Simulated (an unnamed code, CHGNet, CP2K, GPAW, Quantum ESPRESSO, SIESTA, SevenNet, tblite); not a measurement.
# Random cubic perovskite-type alloy of BaTiO3 and PbTiO3 (40 atoms): atom by atom

The starting structure: Cubic perovskite-type BaTiO3, 2 x 2 x 2 conventional cells, 4 of 8 Ba sites given to Pb at random (x = 0.500), lattice by Vegard's rule (cell 3.985, 3.985, 3.985, 90, 90, 90); not relaxed, displaced by a Gaussian of 0.02 Å. Then every atom was moved at random, 0.03 Å r.m.s. a Cartesian component.

This is the built cell with every atom moved at random. Method: Kohn-Sham DFT, PBE, PAW, plane waves; plane waves 350 eV; levels smeared at 580 K; far from plane-wave PBE on this cell, through basis, grid or potentials (GPAW 26.7.0); Γ point.

Extended XYZ; positions in Å, forces in eV/Å:

```xyz
40
Lattice="7.970 0.000 0.000 0.000 7.970 0.000 0.000 0.000 7.970" Properties=species:S:1:pos:R:3:forces:R:3 pbc="T T T"
Pb 7.925 7.953 0.044 0.094 -0.198 -0.093
Ti 2.097 1.992 1.998 -0.095 -1.805 -0.045
O 2.041 2.022 7.907 -0.526 -0.031 0.659
O 0.017 1.936 2.038 -1.109 0.605 -0.095
O 2.028 0.043 2.047 -0.203 -0.167 -0.318
Pb 7.914 7.904 4.056 0.470 0.594 -0.246
Ti 1.958 1.984 5.974 0.848 -0.206 0.020
O 2.018 1.925 4.009 -0.290 0.390 -0.461
O 7.941 1.950 5.931 -0.190 -0.020 0.088
O 2.013 7.884 5.978 -0.223 -0.229 -0.076
Ba 0.004 4.003 7.967 -0.112 -0.224 -0.014
Ti 1.965 5.934 1.967 -0.501 0.332 -0.156
O 2.007 5.991 7.937 0.507 -0.241 1.137
O 7.940 5.974 1.973 0.705 -0.102 0.345
O 2.022 4.010 1.999 -0.489 0.167 0.169
Pb 7.938 4.001 3.978 0.251 -0.548 0.033
Ti 1.896 5.945 5.941 -0.249 1.270 -0.394
O 2.062 5.910 3.975 -0.308 0.205 -0.291
O 7.931 5.960 5.993 0.838 -0.403 -0.380
O 1.912 3.947 5.942 -0.009 0.170 -0.025
Pb 3.995 7.936 0.013 -0.232 -0.324 -0.427
Ti 6.058 1.928 1.928 2.130 -1.236 -0.331
O 6.052 2.018 0.009 -0.543 0.141 0.578
O 3.948 1.975 1.949 0.054 0.319 0.167
O 6.013 7.957 1.982 -0.558 0.860 0.350
Ba 4.004 0.006 3.984 -0.383 -0.139 0.252
Ti 6.021 1.969 5.966 0.423 -0.495 -1.192
O 5.976 1.975 4.038 -0.412 0.658 -0.072
O 3.918 1.938 5.922 0.450 -0.020 0.377
O 6.060 7.933 6.051 -0.357 0.575 0.154
Ba 3.952 3.970 7.944 0.363 0.237 -0.325
Ti 5.972 5.903 2.043 -0.360 -0.871 -1.236
O 6.013 5.966 7.941 -0.018 0.366 0.702
O 3.995 5.947 2.017 0.561 0.337 -0.183
O 5.955 3.962 1.939 -0.167 0.621 0.759
Ba 3.953 3.977 3.954 0.184 -0.280 0.562
Ti 5.968 5.945 5.930 -1.430 -0.183 0.887
O 6.039 6.024 4.000 0.218 -0.070 -0.403
O 3.962 5.967 5.951 1.076 -0.346 0.110
O 5.931 3.976 6.026 0.088 -0.086 -0.190
```

Only the Γ point is sampled, in a cell whose shortest periodic width is 8 Å.

The r.m.s. force component is 0.547 eV/Å; the longest force, 2.48 eV/Å, acts on Ti22.

Cost of the run (GPAW, single point, PBE, BaTi2PbO6, 40 atoms, k-mesh 1×1×1): 53 s of wall time on 1 thread of Arm Neoverse V2, shared host.

[Logs are printed without paths, hosts, clocks, repeated set-up lines and the standing remarks that a program may print on its own settings, such as how far it seeks lower states.]

[Hosts, paths, dates, database ids (printed as entryN), source tags and the programs' standing remarks are cut or masked in the printed files.]

[This study's Quantum ESPRESSO runs used version 7.5.]
